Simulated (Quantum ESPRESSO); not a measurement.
# CdSe (F-43m): a volume series of phonon spectra, part 3 of 8

Aim: how the vibrations of CdSe shift with volume, and the expansion that follows. The starting cell is a computed one from a database.

Quantum ESPRESSO 7.5; DFT PBE, scalar-relativistic, plane waves, GBRV ultrasoft pseudopotentials.

So far. Step 2 (A first coarse run): The start is under 1.3 GPa at this level and looks like an insulator or semiconductor on this mesh. Step 3 (Relaxation): After the last step pw.x solved the final cell once more on a basis chosen for it, which moves the energy without moving the atoms.

## Step 4: Ground state at this cell

A tight ground state at this cell gives the energy of this member; its pressure is the stress at this cutoff, which can carry an offset from the finite basis.

Input file scf.in:

```
&CONTROL
  calculation = 'scf'
  prefix      = 'x'
  outdir      = './tmp'
  pseudo_dir  = './pseudo'
  tprnfor     = .true.
  tstress     = .true.
/
&SYSTEM
  ibrav       = 0
  nat         = 2
  ntyp        = 2
  ecutwfc     = 40.0
  ecutrho     = 240.0
  occupations = 'fixed'
  nbnd        = 11
/
&ELECTRONS
  conv_thr         = 1.0d-12
  mixing_beta      = 0.7
  electron_maxstep = 100
/
ATOMIC_SPECIES
 Cd    112.4140  Cd.upf
 Se     78.9710  Se.upf
CELL_PARAMETERS angstrom
     0.000000000    3.096775438    3.096775438
     3.096775438    0.000000000    3.096775438
     3.096775438    3.096775438    0.000000000
ATOMIC_POSITIONS crystal
 Cd     0.000000000   0.000000000   0.000000000
 Se     0.750000000   0.750000000   0.750000000
K_POINTS automatic
 12 12 12 0 0 0
```

On the command line:

```
OMP_NUM_THREADS=1 mpirun -n 8 pw.x -nk 8 -in scf.in > scf.out
```

What it wrote:

```text
[banner, memory and clock lines left out]
Program PWSCF v.7.5

     Message from routine setup:
     using ibrav=0 with symmetry is DISCOURAGED, use correct ibrav instead

     G-vector sticks info

     bravais-lattice index     =            0
     lattice parameter (alat)  =       8.2761  a.u.
     unit-cell volume          =     400.8259 (a.u.)^3
     number of atoms/cell      =            2
     number of atomic types    =            2
     number of electrons       =        18.00
     number of Kohn-Sham states=           11
     kinetic-energy cutoff     =      40.0000  Ry
     charge density cutoff     =     240.0000  Ry
     scf convergence threshold =      1.0E-12
     mixing beta               =       0.7000
     number of iterations used =            8  plain     mixing
     Exchange-correlation= SLA  PW   PBE  PBE
                           (   1   4   3   4   0   0   0)

     celldm(1)=   8.276059  celldm(2)=   0.000000  celldm(3)=   0.000000
     celldm(4)=   0.000000  celldm(5)=   0.000000  celldm(6)=   0.000000

     crystal axes: (cart. coord. in units of alat)
               a(1) = (   0.000000   0.707107   0.707107 )
               a(2) = (   0.707107   0.000000   0.707107 )
               a(3) = (   0.707107   0.707107   0.000000 )

     reciprocal axes: (cart. coord. in units 2 pi/alat)
               b(1) = ( -0.707107  0.707107  0.707107 )
               b(2) = (  0.707107 -0.707107  0.707107 )
               b(3) = (  0.707107  0.707107 -0.707107 )

     PseudoPot. # 1 for Cd read from file:
     ./pseudo/Cd.upf
     Pseudo is Ultrasoft + core correction, Zval = 12.0
     Using radial grid of  889 points,  6 beta functions with:
                l(1) =   0
                l(2) =   0
                l(3) =   1
                l(4) =   1
                l(5) =   2
                l(6) =   2
     Q(r) pseudized with  6 coefficients,  rinner =    1.000   1.000   1.000
                                                       1.000   1.000

     PseudoPot. # 2 for Se read from file:
     ./pseudo/Se.upf
     Pseudo is Ultrasoft + core correction, Zval =  6.0
     Using radial grid of  877 points,  6 beta functions with:
                l(1) =   0
                l(2) =   0
                l(3) =   1
                l(4) =   1
                l(5) =   2
                l(6) =   2
     Q(r) pseudized with  8 coefficients,  rinner =    1.300   1.300   1.300
                                                       1.300   1.300

     atomic species   valence    mass     pseudopotential
     Cd               12.00   112.41400     Cd( 1.00)
     Se                6.00    78.97100     Se( 1.00)

     24 Sym. Ops. (no inversion) found

   Cartesian axes

     site n.     atom                  positions (alat units)
         1        Cd     tau(   1) = (   0.0000000   0.0000000   0.0000000  )
         2        Se     tau(   2) = (   1.0606602   1.0606602   1.0606602  )

     number of k points=    72
                       cart. coord. in units 2pi/alat
        k(    1) = (   0.0000000   0.0000000   0.0000000), wk =   0.0011574
        k(    2) = (   0.0589256   0.0589256  -0.0589256), wk =   0.0092593
        k(    3) = (   0.1178511   0.1178511  -0.1178511), wk =   0.0092593
        k(    4) = (   0.1767767   0.1767767  -0.1767767), wk =   0.0092593
        k(    5) = (   0.2357023   0.2357023  -0.2357023), wk =   0.0092593
        k(    6) = (   0.2946278   0.2946278  -0.2946278), wk =   0.0092593
        k(    7) = (  -0.3535534  -0.3535534   0.3535534), wk =   0.0046296
        k(    8) = (   0.1178511   0.0000000  -0.0000000), wk =   0.0069444
        k(    9) = (   0.1767767   0.0589256  -0.0589256), wk =   0.0277778
        k(   10) = (   0.2357023   0.1178511  -0.1178511), wk =   0.0277778
        k(   11) = (   0.2946278   0.1767767  -0.1767767), wk =   0.0277778
        k(   12) = (   0.3535534   0.2357023  -0.2357023), wk =   0.0277778
        k(   13) = (  -0.2946278  -0.4124790   0.4124790), wk =   0.0277778
        k(   14) = (  -0.2357023  -0.3535534   0.3535534), wk =   0.0277778
        k(   15) = (  -0.1767767  -0.2946278   0.2946278), wk =   0.0277778
        k(   16) = (  -0.1178511  -0.2357023   0.2357023), wk =   0.0277778
[...]
k(   65) = (  -0.2357023  -0.4714045   0.7071068), wk =   0.0277778
        k(   66) = (  -0.1767767  -0.4124790   0.6481812), wk =   0.0555556
        k(   67) = (  -0.1178511  -0.3535534   0.5892557), wk =   0.0277778
        k(   68) = (  -0.1178511  -0.4714045   0.7071068), wk =   0.0277778
        k(   69) = (  -0.0589256  -0.4124790   0.6481812), wk =   0.0555556
        k(   70) = (   0.0000000  -0.3535534   0.5892557), wk =   0.0277778
        k(   71) = (  -0.7071068   0.2357023   0.0000000), wk =   0.0138889
        k(   72) = (  -0.7071068   0.3535534   0.0000000), wk =   0.0069444

     Dense  grid:    25125 G-vectors     FFT dimensions: (  45,  45,  45)

     Smooth grid:    13731 G-vectors     FFT dimensions: (  36,  36,  36)

     Check: negative core charge=   -0.000001

     Initial potential from superposition of free atoms

     starting charge      17.4999, renormalised to      18.0000

     negative rho (up, down):  2.304E-02 0.000E+00
     Starting wfcs are   13 randomized atomic wfcs

     per-process dynamical memory:    30.5 Mb

     Self-consistent Calculation

     iteration #  1     ecut=    40.00 Ry     beta= 0.70
     Davidson diagonalization with overlap
     ethr =  1.00E-02,  avg # of iterations =  2.3

     Threshold (ethr) on eigenvalues was too large:
     Diagonalizing with lowered threshold

     Davidson diagonalization with overlap
     ethr =  4.99E-04,  avg # of iterations =  2.1

     negative rho (up, down):  2.217E-02 0.000E+00

     total energy              =    -158.37756727 Ry
     estimated scf accuracy    <       0.09147235 Ry

     iteration #  2     ecut=    40.00 Ry     beta= 0.70
     Davidson diagonalization with overlap
     ethr =  5.08E-04,  avg # of iterations =  2.2

     negative rho (up, down):  2.277E-02 0.000E+00

     total energy              =    -158.40853449 Ry
     estimated scf accuracy    <       0.04821030 Ry

     iteration #  3     ecut=    40.00 Ry     beta= 0.70
     Davidson diagonalization with overlap
     ethr =  2.68E-04,  avg # of iterations =  2.0

     negative rho (up, down):  2.293E-02 0.000E+00

     total energy              =    -158.41786104 Ry
     estimated scf accuracy    <       0.00051864 Ry

     iteration #  4     ecut=    40.00 Ry     beta= 0.70
     Davidson diagonalization with overlap
     ethr =  2.88E-06,  avg # of iterations =  5.8

[...]
k = 0.1768 0.1768-0.1768 (  1724 PWs)   bands (ev):

    -7.4821  -3.0228  -3.0228  -2.8779  -2.7474  -2.7474   2.1377   4.3128
     4.3128   6.8491  10.5361

          k = 0.2357 0.2357-0.2357 (  1694 PWs)   bands (ev):

    -7.3987  -3.0037  -3.0037  -2.7406  -2.7406  -2.7237   1.3546   4.1489
     4.1489   6.9796  11.0900

          k = 0.2946 0.2946-0.2946 (  1697 PWs)   bands (ev):

    -7.3373  -2.9923  -2.9923  -2.7326  -2.7326  -2.5665   0.7904   4.0351
     4.0351   6.9876  11.1254

          k =-0.3536-0.3536 0.3536 (  1718 PWs)   bands (ev):

    -7.3148  -2.9888  -2.9888  -2.7291  -2.7291  -2.4944   0.5774   3.9946
     3.9946   6.9797  11.1061

          k = 0.1179 0.0000-0.0000 (  1735 PWs)   bands (ev):

    -7.6174  -3.0568  -3.0568  -3.0522  -2.7540  -2.7461   3.9051   4.5352
     4.5352   5.9797  10.2397

          k = 0.1768 0.0589-0.0589 (  1731 PWs)   bands (ev):

    -7.5703  -3.0450  -3.0386  -3.0060  -2.7576  -2.7430   3.2186   4.3685
     4.4190   6.5574  10.0046

          k = 0.2357 0.1179-0.1179 (  1712 PWs)   bands (ev):

    -7.4953  -3.0262  -3.0154  -2.9131  -2.7565  -2.7391   2.3854   4.1806
     4.2534   7.0338  10.0545

          k = 0.2946 0.1768-0.1768 (  1704 PWs)   bands (ev):

    -7.4122  -3.0065  -2.9951  -2.7916  -2.7334  -2.7311   1.5972   4.0219
     4.0515   7.2555  10.4419

          k = 0.3536 0.2357-0.2357 (  1708 PWs)   bands (ev):

    -7.3435  -2.9921  -2.9828  -2.7530  -2.7282  -2.5967   0.9713   3.8667
     3.9275   7.3000  10.7327

          k =-0.2946-0.4125 0.4125 (  1719 PWs)   bands (ev):

    -7.3081  -2.9848  -2.9790  -2.7396  -2.7282  -2.4896   0.6395   3.7405
     3.9160   7.2952  10.7829

          k =-0.2357-0.3536 0.3536 (  1716 PWs)   bands (ev):

    -7.3155  -2.9839  -2.9828  -2.7354  -2.7348  -2.5133   0.7098   3.6980
     3.9891   7.2968  10.8486

          k =-0.1768-0.2946 0.2946 (  1711 PWs)   bands (ev):

    -7.3639  -2.9945  -2.9896  -2.7465  -2.7424  -2.6450   1.1551   3.7498
     4.1321   7.2918  10.9165

          k =-0.1179-0.2357 0.2357 (  1698 PWs)   bands (ev):

    -7.4399  -3.0137  -3.0032  -2.8236  -2.7547  -2.7304   1.8454   3.8931
     4.3142   7.1930  10.5153

          k =-0.0589-0.1768 0.1768 (  1727 PWs)   bands (ev):

[...]
k =-0.0000-0.1179 0.1179 (  1735 PWs)   bands (ev):

[...]
k = 0.2357 0.0000-0.0000 (  1736 PWs)   bands (ev):

[...]
k = 0.2946 0.0589-0.0589 (  1714 PWs)   bands (ev):

[...]
k = 0.3536 0.1179-0.1179 (  1712 PWs)   bands (ev):

[...]
k = 0.4125 0.1768-0.1768 (  1711 PWs)   bands (ev):

[...]
k =-0.2357-0.4714 0.4714 (  1717 PWs)   bands (ev):

[...]
k =-0.1768-0.4125 0.4125 (  1719 PWs)   bands (ev):

[...]
k =-0.1179-0.3536 0.3536 (  1711 PWs)   bands (ev):

[...]
k =-0.0589-0.2946 0.2946 (  1716 PWs)   bands (ev):

[...]
k = 0.0000-0.2357 0.2357 (  1714 PWs)   bands (ev):

[...]
k = 0.3536 0.0000 0.0000 (  1716 PWs)   bands (ev):

[...]
k = 0.4125 0.0589-0.0589 (  1707 PWs)   bands (ev):

[...]
k = 0.4714 0.1179-0.1179 (  1708 PWs)   bands (ev):

[...]
k =-0.1768-0.5303 0.5303 (  1719 PWs)   bands (ev):

[...]
k =-0.1179-0.4714 0.4714 (  1708 PWs)   bands (ev):

[...]
k =-0.0589-0.4125 0.4125 (  1718 PWs)   bands (ev):

[...]
k = 0.0000-0.3536 0.3536 (  1718 PWs)   bands (ev):

[...]
k = 0.4714 0.0000-0.0000 (  1712 PWs)   bands (ev):

[...]
k = 0.5303 0.0589-0.0589 (  1712 PWs)   bands (ev):

[...]
k =-0.1179-0.5893 0.5893 (  1707 PWs)   bands (ev):

[...]
k =-0.0589-0.5303 0.5303 (  1708 PWs)   bands (ev):

[...]
k = 0.5893 0.0000-0.0000 (  1712 PWs)   bands (ev):

[...]
k = 0.0000-0.5893 0.5893 (  1710 PWs)   bands (ev):

[...]
k =-0.7071 0.0000 0.0000 (  1724 PWs)   bands (ev):

[...]
k = 0.2357 0.1179 0.0000 (  1717 PWs)   bands (ev):

[...]
k = 0.2946 0.1768-0.0589 (  1712 PWs)   bands (ev):

[...]
k = 0.3536 0.2357-0.1179 (  1713 PWs)   bands (ev):

[...]
k = 0.3536 0.1179 0.0000 (  1711 PWs)   bands (ev):

[...]
k = 0.4125 0.1768-0.0589 (  1713 PWs)   bands (ev):

[...]
k = 0.0000-0.2357 0.3536 (  1706 PWs)   bands (ev):

[...]
k = 0.4714 0.1179-0.0000 (  1703 PWs)   bands (ev):

[...]
k =-0.1179-0.5893 0.7071 (  1712 PWs)   bands (ev):

[...]
k =-0.0589-0.5303 0.6482 (  1705 PWs)   bands (ev):

[...]
k =-0.0000-0.4714 0.5893 (  1713 PWs)   bands (ev):

[...]
k =-0.7071 0.1179-0.0000 (  1704 PWs)   bands (ev):

[...]
k =-0.2357-0.4714 0.7071 (  1700 PWs)   bands (ev):

    -7.2912  -2.9440  -2.9358  -2.8043  -2.7263  -2.5360   1.2172   2.8467
     3.5263   8.6541   9.5443

          k =-0.1768-0.4125 0.6482 (  1706 PWs)   bands (ev):

    -7.2514  -2.9374  -2.9210  -2.7860  -2.7328  -2.4264   0.9840   2.6160
     3.3405   8.8665   9.8940

          k =-0.1179-0.3536 0.5893 (  1714 PWs)   bands (ev):

    -7.2369  -2.9372  -2.9140  -2.7753  -2.7391  -2.3792   0.8890   2.5472
     3.2628   8.9086  10.0165

          k =-0.1179-0.4714 0.7071 (  1698 PWs)   bands (ev):

    -7.2320  -2.9115  -2.9084  -2.8052  -2.7238  -2.4089   0.9739   2.6722
     3.0386   9.0096   9.2245

          k =-0.0589-0.4125 0.6482 (  1709 PWs)   bands (ev):

    -7.2177  -2.9177  -2.9007  -2.7865  -2.7362  -2.3527   0.9190   2.5069
     2.9533   9.1510   9.7624

          k = 0.0000-0.3536 0.5893 (  1711 PWs)   bands (ev):

    -7.2248  -2.9252  -2.9062  -2.7782  -2.7419  -2.3608   0.9369   2.4424
     3.0913   9.1598  10.0269

          k =-0.7071 0.2357 0.0000 (  1722 PWs)   bands (ev):

    -7.2105  -2.9051  -2.8932  -2.8023  -2.7251  -2.3576   0.8939   2.7173
     2.7446   9.0753   9.1320

          k =-0.7071 0.3536 0.0000 (  1708 PWs)   bands (ev):

    -7.2107  -2.9065  -2.9060  -2.7783  -2.7439  -2.3334   0.9211   2.6297
     2.6713   9.4570   9.9014

     highest occupied, lowest unoccupied level (ev):     4.6798    5.1504

!    total energy              =    -158.41809855 Ry
     estimated scf accuracy    <          1.1E-13 Ry

     The total energy is the sum of the following terms:
     one-electron contribution =     -43.59674967 Ry
     hartree contribution      =      34.64238691 Ry
     xc contribution           =     -69.08568400 Ry
     ewald contribution        =     -80.37805180 Ry

     convergence has been achieved in  13 iterations

     negative rho (up, down):  2.296E-02 0.000E+00

     Forces acting on atoms (cartesian axes, Ry/au):

     atom    1 type  1   force =     0.00000000    0.00000000   -0.00000000
     atom    2 type  2   force =    -0.00000000   -0.00000000    0.00000000

     Total force =     0.000000     Total SCF correction =     0.000000

     Computing stress (Cartesian axis) and pressure

     negative rho (up, down):  2.296E-02 0.000E+00
          total   stress  (Ry/bohr**3)                   (kbar)     P=        0.64
   0.00000438   0.00000000   0.00000000            0.64        0.00        0.00
  -0.00000000   0.00000438   0.00000000           -0.00        0.64        0.00
   0.00000000   0.00000000   0.00000438            0.00        0.00        0.64

     XML data file, charge density, pseudopotentials, collected wavefunctions
```

Wall time 15 s (8 MPI ranks of Arm Neoverse N1, shared host); 1.9 min of CPU time.

Numbers from this step:

```yaml
gap_on_the_k_mesh: 0.4706 eV
```

On a basis chosen for the relaxed cell the pressure is 0.064 GPa, small enough for phonons.

(Part 3 of 8 ends here.)

[Logs are printed without paths, hosts, clocks, repeated set-up lines and the standing remarks that a program may print on its own settings, such as how far it seeks lower states.]

[Hosts, paths, dates, database ids (printed as entryN), source tags and the programs' standing remarks are cut or masked in the printed files.]

[A step with changed settings may run another functional than the one named; its input shows which.]

[Of the runs on displaced cells, only some may be shown.]
